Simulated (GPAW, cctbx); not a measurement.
# What do these deviations say about the bonding?

VCdNi4, F-43m (no. 216), a = 6.7572 Å, b = 6.7572 Å, c = 6.7572 Å, α = 90.00°, β = 90.00°, γ = 90.00°.

```csv
atom,mult.,x,y,z
Cd1,4,1/4,3/4,3/4
Ni1,16,0.1253,0.1253,0.8747
V1,4,1/2,0,0
```

The start was made by putting kin elements into a known structure type; the compound need not exist, or be stable, in this form.

Absolute values of the static structure factors of the conventional cell from DFT (PBE, GPAW) against free spherical atoms, in electrons:

| hkl | d (Å) | free atoms | crystal |
| --- | --- | --- | --- |
| 111 | 3.901 | 69.53 | 69.47 |
| 020 | 3.379 | 94.71 | 94.06 |
| 022 | 2.389 | 219.88 | 219.28 |
| 131 | 2.037 | 315.26 | 315.10 |
| 222 | 1.951 | 331.09 | 331.19 |
| 040 | 1.689 | 109.43 | 109.58 |
| 133 | 1.550 | 55.89 | 55.98 |
| 042 | 1.511 | 72.81 | 72.91 |
| 242 | 1.379 | 170.07 | 170.26 |
| 333 | 1.300 | 248.23 | 248.32 |

**Question.** Which way does charge move, and which reflections show it best?

Project each element's phase sum on the total phase. |F| rises if density moves to atoms that scatter in phase and falls if it moves to atoms that scatter against it; the rule is for low angles, since changes of shape take over beyond. Where all elements are in phase the terms compete, and the compactness of the donor's and the acceptor's density matters too.

| hkl | Cd in phase | Ni in phase | V in phase | change (e) | (%) |
| --- | --- | --- | --- | --- | --- |
| 111 | +1.8 | +2.4 | -3.6 | -0.05 | -0.1 |
| 020 | +4.0 | +0.1 | -4.0 | -0.66 | -0.7 |
| 022 | +4.0 | 0.0 | +4.0 | -0.60 | -0.3 |
| 131 | +3.3 | +7.9 | +2.3 | -0.16 | -0.1 |
| 222 | +1.0 | +15.5 | -1.0 | +0.10 | 0.0 |
| 040 | -4.0 | +16.0 | -4.0 | +0.14 | +0.1 |
| 133 | +2.0 | +2.2 | -3.5 | +0.09 | +0.2 |
| 042 | +4.0 | -0.1 | -4.0 | +0.09 | +0.1 |

Low-angle reflections that set elements apart and change by more than 0.05 e: 111, 020, 022 and 222. The signs fit a gain of density on Ni and a loss on Cd and V. The best witness is 020, -0.7 %, where Ni enters with +0.1. The real-space density agrees: Voronoi charges Cd +0.43, Ni -0.14, V +0.12 e. The shortest bond, Ni–Ni, has Δρ = +0.03 e/Å³ at its midpoint. Limits: a ferromagnetic start is the only order tried, and the real ground state may be antiferromagnetic or insulating.

Measured cost of the runs behind these results (VCdNi4), on shared hosts:

| program | run | level | atoms | k-mesh | cutoff | hardware | wall time |
| --- | --- | --- | --- | --- | --- | --- | --- |
| GPAW | relaxation | PBE, spin-polarised | 6 | 5×5×5 | 570 eV | 4 MPI ranks of Arm Neoverse V1 | 3 min |
| GPAW | SCF and density | PBE, spin-polarised | 6 | 6×6×6 | 450 eV | 4 MPI ranks of Arm Neoverse V1 | 57 s |
| cctbx | structure factors | – | – | – | – | 1 thread of Arm Neoverse V1 | 0.36 s |

Each time is that of one step. Some steps read the files of earlier runs, which need not all be listed here.

[Outputs are excerpts: Python notices, other lines and further rows are left out; steps that failed or that the build refused (PBEsol, TPSS) are not shown.]

[Logs are printed without paths, hosts, clocks, repeated set-up lines and the standing remarks that a program may print on its own settings, such as how far it seeks lower states.]
